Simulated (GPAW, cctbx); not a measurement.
## Reading charge transfer from structure factors

CsNbBr3, P6_3/mmc (no. 194), a = 8.5053 Å, b = 8.5053 Å, c = 5.3774 Å, α = 90.00°, β = 90.00°, γ = 120.00°.

```
atom  mult.       x       y    z
 Cs1      2     2/3     1/3  1/4
 Nb1      2       0       0  1/2
 Br1      6  0.3245  0.1623  3/4
```

The start was made by putting kin elements into a known structure type; the compound need not exist, or be stable, in this form.

Absolute values of the static structure factors of the conventional cell from DFT (PBE, GPAW) against free spherical atoms, in electrons:

```csv
hkl,d (Å),free atoms,crystal
100,7.366,66.02,66.21
101,4.343,34.46,34.28
110,4.253,109.40,109.08
200,3.683,69.06,69.40
201,3.039,232.56,232.99
210,2.784,38.98,38.94
002,2.689,194.14,195.22
102,2.526,75.60,74.86
211,2.472,21.98,22.02
300,2.455,95.96,96.08
```

**Question.** Which way does charge move, and which reflections show it best?

Project each element's phase sum on the total phase. |F| rises if density moves to atoms that scatter in phase and falls if it moves to atoms that scatter against it; the rule is for low angles, since changes of shape take over beyond. Where all elements are in phase the terms compete, and the compactness of the donor's and the acceptor's density matters too.

| hkl | Cs in phase | Nb in phase | Br in phase | change (e) | (%) |
| --- | --- | --- | --- | --- | --- |
| 100 | -1.0 | +2.0 | +1.2 | +0.19 | +0.3 |
| 101 | +1.7 | 0.0 | -1.6 | -0.18 | -0.5 |
| 110 | +2.0 | +2.0 | -2.0 | -0.32 | -0.3 |
| 200 | +1.0 | -2.0 | +3.0 | +0.34 | +0.5 |
| 201 | +1.7 | 0.0 | +5.2 | +0.44 | +0.2 |
| 210 | -1.0 | +2.0 | +0.6 | -0.04 | -0.1 |
| 002 | +2.0 | -2.0 | +6.0 | +1.08 | +0.6 |
| 102 | +1.0 | +2.0 | -1.2 | -0.74 | -1.0 |

Low-angle reflections that set elements apart and change by more than 0.05 e: 100, 101, 110, 200, 201, 002 and 102 (210 hardly moves and tells little). The signs fit a gain of density on Br and a loss on Cs and Nb, apart from 100. The best witness is 102, -1.0 %, where Br enters with -1.2. The real-space density agrees: Voronoi charges Cs +0.20, Nb +0.19, Br -0.13 e. The shortest bond, Nb–Nb, has Δρ = +0.16 e/Å³ at its midpoint, a covalent bond charge.

Run times and hardware (CsNbBr3), on shared hosts:

| program | run | level | atoms | k-mesh | cutoff | hardware | wall time |
| --- | --- | --- | --- | --- | --- | --- | --- |
| GPAW | relaxation | PBE | 10 | 3×2×2 | 570 eV | 4 MPI ranks of Arm Neoverse V1 | 6 min |
| GPAW | SCF and density | PBE | 10 | 4×3×3 | 450 eV | 4 MPI ranks of Arm Neoverse V1 | 35 s |
| cctbx | structure factors | – | – | – | – | 1 thread of Arm Neoverse V1 | 0.24 s |

Each time is that of one step. Some steps read the files of earlier runs, which need not all be listed here.

[Outputs are excerpts: Python notices, other lines and further rows are left out; steps that failed or that the build refused (PBEsol, TPSS) are not shown.]

[Logs are printed without paths, hosts, clocks, repeated set-up lines and the standing remarks that a program may print on its own settings, such as how far it seeks lower states.]
